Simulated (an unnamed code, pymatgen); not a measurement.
# Simulating diffraction from CaPb2

Aim: the powder lines of CaPb2, from the structure by a short script. A made-up structure: cell and coordinates come from a PBEsol relaxation of a made-up starting structure.

Library: pymatgen 2026.9.24; kinematic powder X-ray diffraction, neutral independent atoms without anomalous dispersion, Lorentz-polarisation factor of an unpolarised beam without monochromator.

## Run 1: Mo Kα1 X-rays, λ = 0.7093 Å

sample.cif:

```cif
data_sample
_cell_length_a 9.09904
_cell_length_b 9.09904
_cell_length_c 9.09904
_cell_angle_alpha 90.0000
_cell_angle_beta 90.0000
_cell_angle_gamma 90.0000
_space_group_name_H-M_alt 'P 1'
_space_group_IT_number 1
loop_
_space_group_symop_operation_xyz
  'x,y,z'
loop_
_atom_site_label
_atom_site_type_symbol
_atom_site_fract_x
_atom_site_fract_y
_atom_site_fract_z
_atom_site_occupancy
  Pb1 Pb 0.62500 0.87500 0.37500 1
  Pb2 Pb 0.37500 0.12500 0.37500 1
  Pb3 Pb 0.87500 0.87500 0.12500 1
  Pb4 Pb 0.12500 0.12500 0.12500 1
  Pb5 Pb 0.62500 0.37500 0.87500 1
  Pb6 Pb 0.37500 0.62500 0.87500 1
  Pb7 Pb 0.87500 0.37500 0.62500 1
  Pb8 Pb 0.12500 0.62500 0.62500 1
  Pb9 Pb 0.12500 0.87500 0.87500 1
  Pb10 Pb 0.87500 0.12500 0.87500 1
  Pb11 Pb 0.37500 0.87500 0.62500 1
  Pb12 Pb 0.62500 0.12500 0.62500 1
  Pb13 Pb 0.12500 0.37500 0.37500 1
  Pb14 Pb 0.87500 0.62500 0.37500 1
  Pb15 Pb 0.37500 0.37500 0.12500 1
  Pb16 Pb 0.62500 0.62500 0.12500 1
  Ca1 Ca 0.250000 0.750000 0.250000 1
  Ca2 Ca 0.000000 0.000000 0.500000 1
  Ca3 Ca 0.250000 0.250000 0.750000 1
  Ca4 Ca 0.000000 0.500000 0.000000 1
  Ca5 Ca 0.750000 0.750000 0.750000 1
  Ca6 Ca 0.500000 0.000000 0.000000 1
  Ca7 Ca 0.750000 0.250000 0.250000 1
  Ca8 Ca 0.500000 0.500000 0.500000 1
```

run.py:

```python
from pymatgen.analysis.diffraction.xrd import XRDCalculator
from pymatgen.io.cif import CifParser

s = CifParser("sample.cif", occupancy_tolerance=1.01).parse_structures(primitive=False)[0]
print(s.composition.formula, "|", len(s), "sites | density %.3f g/cm^3" % s.density)
calc = XRDCalculator(wavelength="MoKa1", debye_waller_factors={"Pb": 0.89, "Ca": 1.05})
pat = calc.get_pattern(s, two_theta_range=(2, 35))
print("2theta      d       I   hkl x multiplicity")
for tt, d, i, hkls in zip(pat.x, pat.d_hkls, pat.y, pat.hkls):
    if i >= 0.1:
        print("%7.3f %7.4f %7.2f  " % (tt, d, i) + " ".join("(" + " ".join(map(str, h["hkl"])) + ")x%d" % h["multiplicity"] for h in hkls))
```

```console
$ python run.py
```

```text
Ca8 Pb16 | 24 sites | density 8.014 g/cm^3
2theta      d       I   hkl x multiplicity
  7.742  5.2533   84.33  (1 1 1)x8
 12.659  3.2170    2.56  (2 2 0)x12
 14.855  2.7435  100.00  (3 1 1)x24
 15.519  2.6267   90.56  (2 2 2)x8
 17.939  2.2748   37.32  (4 0 0)x6
 19.563  2.0875   26.80  (3 3 1)x24
 22.016  1.8573    0.95  (4 2 2)x24
 23.370  1.7511   36.71  (5 1 1)x24 (3 3 3)x8
 25.475  1.6085   39.07  (4 4 0)x12
 26.663  1.5380   21.37  (5 3 1)x48
 28.542  1.4387    0.37  (6 2 0)x24
 29.617  1.3876   12.64  (5 3 3)x24
 29.967  1.3717   38.26  (6 2 2)x24
 31.333  1.3133    9.09  (4 4 4)x8
 32.323  1.2741   11.30  (5 5 1)x24 (7 1 1)x24
 33.916  1.2159    0.36  (6 4 2)x48
 34.841  1.1846   21.05  (7 3 1)x48 (5 5 3)x24
```

It took 1.2 s on 4 threads of Arm Neoverse V2, on a shared host, peak memory 0.19 GiB.

17 lines are printed; the strongest is 311 at 14.86° (d = 2.744 Å).

## Run 2: Mo Kα1 X-rays, λ = 0.7093 Å

sample.cif:

```cif
data_sample
_cell_length_a 9.09904
_cell_length_b 9.09904
_cell_length_c 9.09904
_cell_angle_alpha 90.0000
_cell_angle_beta 90.0000
_cell_angle_gamma 90.0000
_space_group_name_H-M_alt 'P 1'
_space_group_IT_number 1
loop_
_space_group_symop_operation_xyz
  'x,y,z'
loop_
_atom_site_label
_atom_site_type_symbol
_atom_site_fract_x
_atom_site_fract_y
_atom_site_fract_z
_atom_site_occupancy
  Pb1 Pb 0.62500 0.87500 0.37500 0.9
  Ca1 Ca 0.62500 0.87500 0.37500 0.1
  Pb2 Pb 0.37500 0.12500 0.37500 0.9
  Ca2 Ca 0.37500 0.12500 0.37500 0.1
  Pb3 Pb 0.87500 0.87500 0.12500 0.9
  Ca3 Ca 0.87500 0.87500 0.12500 0.1
  Pb4 Pb 0.12500 0.12500 0.12500 0.9
  Ca4 Ca 0.12500 0.12500 0.12500 0.1
  Pb5 Pb 0.62500 0.37500 0.87500 0.9
  Ca5 Ca 0.62500 0.37500 0.87500 0.1
  Pb6 Pb 0.37500 0.62500 0.87500 0.9
  Ca6 Ca 0.37500 0.62500 0.87500 0.1
  Pb7 Pb 0.87500 0.37500 0.62500 0.9
  Ca7 Ca 0.87500 0.37500 0.62500 0.1
  Pb8 Pb 0.12500 0.62500 0.62500 0.9
  Ca8 Ca 0.12500 0.62500 0.62500 0.1
  Pb9 Pb 0.12500 0.87500 0.87500 0.9
  Ca9 Ca 0.12500 0.87500 0.87500 0.1
  Pb10 Pb 0.87500 0.12500 0.87500 0.9
  Ca10 Ca 0.87500 0.12500 0.87500 0.1
  Pb11 Pb 0.37500 0.87500 0.62500 0.9
  Ca11 Ca 0.37500 0.87500 0.62500 0.1
  Pb12 Pb 0.62500 0.12500 0.62500 0.9
  Ca12 Ca 0.62500 0.12500 0.62500 0.1
  Pb13 Pb 0.12500 0.37500 0.37500 0.9
  Ca13 Ca 0.12500 0.37500 0.37500 0.1
  Pb14 Pb 0.87500 0.62500 0.37500 0.9
  Ca14 Ca 0.87500 0.62500 0.37500 0.1
  Pb15 Pb 0.37500 0.37500 0.12500 0.9
  Ca15 Ca 0.37500 0.37500 0.12500 0.1
  Pb16 Pb 0.62500 0.62500 0.12500 0.9
  Ca16 Ca 0.62500 0.62500 0.12500 0.1
  Ca17 Ca 0.250000 0.750000 0.250000 0.8
  Pb17 Pb 0.250000 0.750000 0.250000 0.2
  Ca18 Ca 0.000000 0.000000 0.500000 0.8
  Pb18 Pb 0.000000 0.000000 0.500000 0.2
  Ca19 Ca 0.250000 0.250000 0.750000 0.8
  Pb19 Pb 0.250000 0.250000 0.750000 0.2
  Ca20 Ca 0.000000 0.500000 0.000000 0.8
  Pb20 Pb 0.000000 0.500000 0.000000 0.2
  Ca21 Ca 0.750000 0.750000 0.750000 0.8
  Pb21 Pb 0.750000 0.750000 0.750000 0.2
  Ca22 Ca 0.500000 0.000000 0.000000 0.8
  Pb22 Pb 0.500000 0.000000 0.000000 0.2
  Ca23 Ca 0.750000 0.250000 0.250000 0.8
  Pb23 Pb 0.750000 0.250000 0.250000 0.2
  Ca24 Ca 0.500000 0.500000 0.500000 0.8
  Pb24 Pb 0.500000 0.500000 0.500000 0.2
```

```console
$ python run.py
```

```text
Ca8 Pb16 | 24 sites | density 8.014 g/cm^3
2theta      d       I   hkl x multiplicity
  7.742  5.2533   48.17  (1 1 1)x8
 12.659  3.2170    7.34  (2 2 0)x12
 14.855  2.7435  100.00  (3 1 1)x24
 15.519  2.6267   72.53  (2 2 2)x8
 17.939  2.2748   23.84  (4 0 0)x6
 19.563  2.0875   15.20  (3 3 1)x24
 22.016  1.8573    3.03  (4 2 2)x24
 23.370  1.7511   36.78  (5 1 1)x24 (3 3 3)x8
 25.475  1.6085   36.92  (4 4 0)x12
 26.663  1.5380   12.09  (5 3 1)x48
 28.542  1.4387    1.27  (6 2 0)x24
 29.617  1.3876   12.67  (5 3 3)x24
 29.967  1.3717   30.46  (6 2 2)x24
 31.333  1.3133    5.77  (4 4 4)x8
 32.323  1.2741    6.37  (5 5 1)x24 (7 1 1)x24
 33.916  1.2159    1.33  (6 4 2)x48
 34.841  1.1846   21.14  (7 3 1)x48 (5 5 3)x24
```

Run time: 1.2 s on 4 threads of Arm Neoverse V2, with other jobs on the host, peak memory 0.19 GiB.

17 lines are printed; the strongest is 311 at 14.86° (d = 2.744 Å), with Ca on site 2 exchanged with Pb on site 1, x = 0.2.

## Run 3: Mo Kα1 X-rays, λ = 0.7093 Å

File sample.cif:

```cif
data_sample
_cell_length_a 9.09904
_cell_length_b 9.09904
_cell_length_c 9.09904
_cell_angle_alpha 90.0000
_cell_angle_beta 90.0000
_cell_angle_gamma 90.0000
_space_group_name_H-M_alt 'P 1'
_space_group_IT_number 1
loop_
_space_group_symop_operation_xyz
  'x,y,z'
loop_
_atom_site_label
_atom_site_type_symbol
_atom_site_fract_x
_atom_site_fract_y
_atom_site_fract_z
_atom_site_occupancy
  Pb1 Pb 0.62500 0.87500 0.37500 0.875
  Ca1 Ca 0.62500 0.87500 0.37500 0.125
  Pb2 Pb 0.37500 0.12500 0.37500 0.875
  Ca2 Ca 0.37500 0.12500 0.37500 0.125
  Pb3 Pb 0.87500 0.87500 0.12500 0.875
  Ca3 Ca 0.87500 0.87500 0.12500 0.125
  Pb4 Pb 0.12500 0.12500 0.12500 0.875
  Ca4 Ca 0.12500 0.12500 0.12500 0.125
  Pb5 Pb 0.62500 0.37500 0.87500 0.875
  Ca5 Ca 0.62500 0.37500 0.87500 0.125
  Pb6 Pb 0.37500 0.62500 0.87500 0.875
  Ca6 Ca 0.37500 0.62500 0.87500 0.125
  Pb7 Pb 0.87500 0.37500 0.62500 0.875
  Ca7 Ca 0.87500 0.37500 0.62500 0.125
  Pb8 Pb 0.12500 0.62500 0.62500 0.875
  Ca8 Ca 0.12500 0.62500 0.62500 0.125
  Pb9 Pb 0.12500 0.87500 0.87500 0.875
  Ca9 Ca 0.12500 0.87500 0.87500 0.125
  Pb10 Pb 0.87500 0.12500 0.87500 0.875
  Ca10 Ca 0.87500 0.12500 0.87500 0.125
  Pb11 Pb 0.37500 0.87500 0.62500 0.875
  Ca11 Ca 0.37500 0.87500 0.62500 0.125
  Pb12 Pb 0.62500 0.12500 0.62500 0.875
  Ca12 Ca 0.62500 0.12500 0.62500 0.125
  Pb13 Pb 0.12500 0.37500 0.37500 0.875
  Ca13 Ca 0.12500 0.37500 0.37500 0.125
  Pb14 Pb 0.87500 0.62500 0.37500 0.875
  Ca14 Ca 0.87500 0.62500 0.37500 0.125
  Pb15 Pb 0.37500 0.37500 0.12500 0.875
  Ca15 Ca 0.37500 0.37500 0.12500 0.125
  Pb16 Pb 0.62500 0.62500 0.12500 0.875
  Ca16 Ca 0.62500 0.62500 0.12500 0.125
  Ca17 Ca 0.250000 0.750000 0.250000 0.75
  Pb17 Pb 0.250000 0.750000 0.250000 0.25
  Ca18 Ca 0.000000 0.000000 0.500000 0.75
  Pb18 Pb 0.000000 0.000000 0.500000 0.25
  Ca19 Ca 0.250000 0.250000 0.750000 0.75
  Pb19 Pb 0.250000 0.250000 0.750000 0.25
  Ca20 Ca 0.000000 0.500000 0.000000 0.75
  Pb20 Pb 0.000000 0.500000 0.000000 0.25
  Ca21 Ca 0.750000 0.750000 0.750000 0.75
  Pb21 Pb 0.750000 0.750000 0.750000 0.25
  Ca22 Ca 0.500000 0.000000 0.000000 0.75
  Pb22 Pb 0.500000 0.000000 0.000000 0.25
  Ca23 Ca 0.750000 0.250000 0.250000 0.75
  Pb23 Pb 0.750000 0.250000 0.250000 0.25
  Ca24 Ca 0.500000 0.500000 0.500000 0.75
  Pb24 Pb 0.500000 0.500000 0.500000 0.25
```

```console
$ python run.py
```

```text
Ca8 Pb16 | 24 sites | density 8.014 g/cm^3
2theta      d       I   hkl x multiplicity
  7.742  5.2533   40.95  (1 1 1)x8
 12.659  3.2170    8.87  (2 2 0)x12
 14.855  2.7435  100.00  (3 1 1)x24
 15.519  2.6267   68.48  (2 2 2)x8
 17.939  2.2748   21.04  (4 0 0)x6
 19.563  2.0875   12.89  (3 3 1)x24
 22.016  1.8573    3.71  (4 2 2)x24
 23.370  1.7511   36.79  (5 1 1)x24 (3 3 3)x8
 25.475  1.6085   36.41  (4 4 0)x12
 26.663  1.5380   10.24  (5 3 1)x48
 28.542  1.4387    1.56  (6 2 0)x24
 29.617  1.3876   12.68  (5 3 3)x24
 29.967  1.3717   28.71  (6 2 2)x24
 31.333  1.3133    5.08  (4 4 4)x8
 32.323  1.2741    5.39  (5 5 1)x24 (7 1 1)x24
 33.916  1.2159    1.65  (6 4 2)x48
 34.841  1.1846   21.16  (7 3 1)x48 (5 5 3)x24
```

Time and hardware: 1.2 s on 4 threads of Arm Neoverse V2, with other jobs on the host, peak memory 0.19 GiB.

17 lines are printed; the strongest is 311 at 14.86° (d = 2.744 Å), with Ca on site 2 exchanged with Pb on site 1, x = 0.25.

## Run 4: Mo Kα1 X-rays, λ = 0.7093 Å

Contents of sample.cif:

```cif
data_sample
_cell_length_a 9.09904
_cell_length_b 9.09904
_cell_length_c 9.09904
_cell_angle_alpha 90.0000
_cell_angle_beta 90.0000
_cell_angle_gamma 90.0000
_space_group_name_H-M_alt 'P 1'
_space_group_IT_number 1
loop_
_space_group_symop_operation_xyz
  'x,y,z'
loop_
_atom_site_label
_atom_site_type_symbol
_atom_site_fract_x
_atom_site_fract_y
_atom_site_fract_z
_atom_site_occupancy
  Pb1 Pb 0.62500 0.87500 0.37500 0.85
  Ca1 Ca 0.62500 0.87500 0.37500 0.15
  Pb2 Pb 0.37500 0.12500 0.37500 0.85
  Ca2 Ca 0.37500 0.12500 0.37500 0.15
  Pb3 Pb 0.87500 0.87500 0.12500 0.85
  Ca3 Ca 0.87500 0.87500 0.12500 0.15
  Pb4 Pb 0.12500 0.12500 0.12500 0.85
  Ca4 Ca 0.12500 0.12500 0.12500 0.15
  Pb5 Pb 0.62500 0.37500 0.87500 0.85
  Ca5 Ca 0.62500 0.37500 0.87500 0.15
  Pb6 Pb 0.37500 0.62500 0.87500 0.85
  Ca6 Ca 0.37500 0.62500 0.87500 0.15
  Pb7 Pb 0.87500 0.37500 0.62500 0.85
  Ca7 Ca 0.87500 0.37500 0.62500 0.15
  Pb8 Pb 0.12500 0.62500 0.62500 0.85
  Ca8 Ca 0.12500 0.62500 0.62500 0.15
  Pb9 Pb 0.12500 0.87500 0.87500 0.85
  Ca9 Ca 0.12500 0.87500 0.87500 0.15
  Pb10 Pb 0.87500 0.12500 0.87500 0.85
  Ca10 Ca 0.87500 0.12500 0.87500 0.15
  Pb11 Pb 0.37500 0.87500 0.62500 0.85
  Ca11 Ca 0.37500 0.87500 0.62500 0.15
  Pb12 Pb 0.62500 0.12500 0.62500 0.85
  Ca12 Ca 0.62500 0.12500 0.62500 0.15
  Pb13 Pb 0.12500 0.37500 0.37500 0.85
  Ca13 Ca 0.12500 0.37500 0.37500 0.15
  Pb14 Pb 0.87500 0.62500 0.37500 0.85
  Ca14 Ca 0.87500 0.62500 0.37500 0.15
  Pb15 Pb 0.37500 0.37500 0.12500 0.85
  Ca15 Ca 0.37500 0.37500 0.12500 0.15
  Pb16 Pb 0.62500 0.62500 0.12500 0.85
  Ca16 Ca 0.62500 0.62500 0.12500 0.15
  Ca17 Ca 0.250000 0.750000 0.250000 0.7
  Pb17 Pb 0.250000 0.750000 0.250000 0.3
  Ca18 Ca 0.000000 0.000000 0.500000 0.7
  Pb18 Pb 0.000000 0.000000 0.500000 0.3
  Ca19 Ca 0.250000 0.250000 0.750000 0.7
  Pb19 Pb 0.250000 0.250000 0.750000 0.3
  Ca20 Ca 0.000000 0.500000 0.000000 0.7
  Pb20 Pb 0.000000 0.500000 0.000000 0.3
  Ca21 Ca 0.750000 0.750000 0.750000 0.7
  Pb21 Pb 0.750000 0.750000 0.750000 0.3
  Ca22 Ca 0.500000 0.000000 0.000000 0.7
  Pb22 Pb 0.500000 0.000000 0.000000 0.3
  Ca23 Ca 0.750000 0.250000 0.250000 0.7
  Pb23 Pb 0.750000 0.250000 0.250000 0.3
  Ca24 Ca 0.500000 0.500000 0.500000 0.7
  Pb24 Pb 0.500000 0.500000 0.500000 0.3
```

```console
$ python run.py
```

```text
Ca8 Pb16 | 24 sites | density 8.014 g/cm^3
2theta      d       I   hkl x multiplicity
  7.742  5.2533   34.40  (1 1 1)x8
 12.659  3.2170   10.51  (2 2 0)x12
 14.855  2.7435  100.00  (3 1 1)x24
 15.519  2.6267   64.59  (2 2 2)x8
 17.939  2.2748   18.45  (4 0 0)x6
 19.563  2.0875   10.80  (3 3 1)x24
 22.016  1.8573    4.45  (4 2 2)x24
 23.370  1.7511   36.81  (5 1 1)x24 (3 3 3)x8
 25.475  1.6085   35.91  (4 4 0)x12
 26.663  1.5380    8.57  (5 3 1)x48
 28.542  1.4387    1.89  (6 2 0)x24
 29.617  1.3876   12.69  (5 3 3)x24
 29.967  1.3717   27.04  (6 2 2)x24
 31.333  1.3133    4.44  (4 4 4)x8
 32.323  1.2741    4.51  (5 5 1)x24 (7 1 1)x24
 33.916  1.2159    2.00  (6 4 2)x48
 34.841  1.1846   21.18  (7 3 1)x48 (5 5 3)x24
```

Time and hardware: 1.2 s on 4 threads of Arm Neoverse V2, with other jobs on the host, peak memory 0.19 GiB.

17 lines are printed; the strongest is 311 at 14.86° (d = 2.744 Å), with Ca on site 2 exchanged with Pb on site 1, x = 0.3.

## Run 5: Mo Kα1 X-rays, λ = 0.7093 Å

sample.cif:

```cif
data_sample
_cell_length_a 9.09904
_cell_length_b 9.09904
_cell_length_c 9.09904
_cell_angle_alpha 90.0000
_cell_angle_beta 90.0000
_cell_angle_gamma 90.0000
_space_group_name_H-M_alt 'P 1'
_space_group_IT_number 1
loop_
_space_group_symop_operation_xyz
  'x,y,z'
loop_
_atom_site_label
_atom_site_type_symbol
_atom_site_fract_x
_atom_site_fract_y
_atom_site_fract_z
_atom_site_occupancy
  Pb1 Pb 0.62500 0.87500 0.37500 0.8
  Ca1 Ca 0.62500 0.87500 0.37500 0.2
  Pb2 Pb 0.37500 0.12500 0.37500 0.8
  Ca2 Ca 0.37500 0.12500 0.37500 0.2
  Pb3 Pb 0.87500 0.87500 0.12500 0.8
  Ca3 Ca 0.87500 0.87500 0.12500 0.2
  Pb4 Pb 0.12500 0.12500 0.12500 0.8
  Ca4 Ca 0.12500 0.12500 0.12500 0.2
  Pb5 Pb 0.62500 0.37500 0.87500 0.8
  Ca5 Ca 0.62500 0.37500 0.87500 0.2
  Pb6 Pb 0.37500 0.62500 0.87500 0.8
  Ca6 Ca 0.37500 0.62500 0.87500 0.2
  Pb7 Pb 0.87500 0.37500 0.62500 0.8
  Ca7 Ca 0.87500 0.37500 0.62500 0.2
  Pb8 Pb 0.12500 0.62500 0.62500 0.8
  Ca8 Ca 0.12500 0.62500 0.62500 0.2
  Pb9 Pb 0.12500 0.87500 0.87500 0.8
  Ca9 Ca 0.12500 0.87500 0.87500 0.2
  Pb10 Pb 0.87500 0.12500 0.87500 0.8
  Ca10 Ca 0.87500 0.12500 0.87500 0.2
  Pb11 Pb 0.37500 0.87500 0.62500 0.8
  Ca11 Ca 0.37500 0.87500 0.62500 0.2
  Pb12 Pb 0.62500 0.12500 0.62500 0.8
  Ca12 Ca 0.62500 0.12500 0.62500 0.2
  Pb13 Pb 0.12500 0.37500 0.37500 0.8
  Ca13 Ca 0.12500 0.37500 0.37500 0.2
  Pb14 Pb 0.87500 0.62500 0.37500 0.8
  Ca14 Ca 0.87500 0.62500 0.37500 0.2
  Pb15 Pb 0.37500 0.37500 0.12500 0.8
  Ca15 Ca 0.37500 0.37500 0.12500 0.2
  Pb16 Pb 0.62500 0.62500 0.12500 0.8
  Ca16 Ca 0.62500 0.62500 0.12500 0.2
  Ca17 Ca 0.250000 0.750000 0.250000 0.6
  Pb17 Pb 0.250000 0.750000 0.250000 0.4
  Ca18 Ca 0.000000 0.000000 0.500000 0.6
  Pb18 Pb 0.000000 0.000000 0.500000 0.4
  Ca19 Ca 0.250000 0.250000 0.750000 0.6
  Pb19 Pb 0.250000 0.250000 0.750000 0.4
  Ca20 Ca 0.000000 0.500000 0.000000 0.6
  Pb20 Pb 0.000000 0.500000 0.000000 0.4
  Ca21 Ca 0.750000 0.750000 0.750000 0.6
  Pb21 Pb 0.750000 0.750000 0.750000 0.4
  Ca22 Ca 0.500000 0.000000 0.000000 0.6
  Pb22 Pb 0.500000 0.000000 0.000000 0.4
  Ca23 Ca 0.750000 0.250000 0.250000 0.6
  Pb23 Pb 0.750000 0.250000 0.250000 0.4
  Ca24 Ca 0.500000 0.500000 0.500000 0.6
  Pb24 Pb 0.500000 0.500000 0.500000 0.4
```

```console
$ python run.py
```

```text
Ca8 Pb16 | 24 sites | density 8.014 g/cm^3
2theta      d       I   hkl x multiplicity
  7.742  5.2533   23.22  (1 1 1)x8
 12.659  3.2170   14.14  (2 2 0)x12
 14.855  2.7435  100.00  (3 1 1)x24
 15.519  2.6267   57.32  (2 2 2)x8
 17.939  2.2748   13.87  (4 0 0)x6
 19.563  2.0875    7.24  (3 3 1)x24
 22.016  1.8573    6.09  (4 2 2)x24
 23.370  1.7511   36.84  (5 1 1)x24 (3 3 3)x8
 25.475  1.6085   34.95  (4 4 0)x12
 26.663  1.5380    5.72  (5 3 1)x48
 28.542  1.4387    2.61  (6 2 0)x24
 29.617  1.3876   12.71  (5 3 3)x24
 29.967  1.3717   23.90  (6 2 2)x24
 31.333  1.3133    3.32  (4 4 4)x8
 32.323  1.2741    3.00  (5 5 1)x24 (7 1 1)x24
 33.916  1.2159    2.79  (6 4 2)x48
 34.841  1.1846   21.22  (7 3 1)x48 (5 5 3)x24
```

Run time: 1.2 s on 4 threads of Arm Neoverse V2, on a shared host, peak memory 0.19 GiB.

17 lines are printed; the strongest is 311 at 14.86° (d = 2.744 Å), with Ca on site 2 exchanged with Pb on site 1, x = 0.4.

**Reading.** The cell of run 1 is cubic, Fd-3m. All indices obey h, k, l all odd or all even, so the lattice is face-centred (F). Further conditions: 0kl: k+l=4n (conditions on zones mark glide planes, those on rows screw axes). Absences alone leave Fd-3 and Fd-3m; intensities must choose among them.

[Logs are printed without paths, hosts, clocks, repeated set-up lines and the standing remarks that a program may print on its own settings, such as how far it seeks lower states.]

[A formula made up here can match a known compound.]
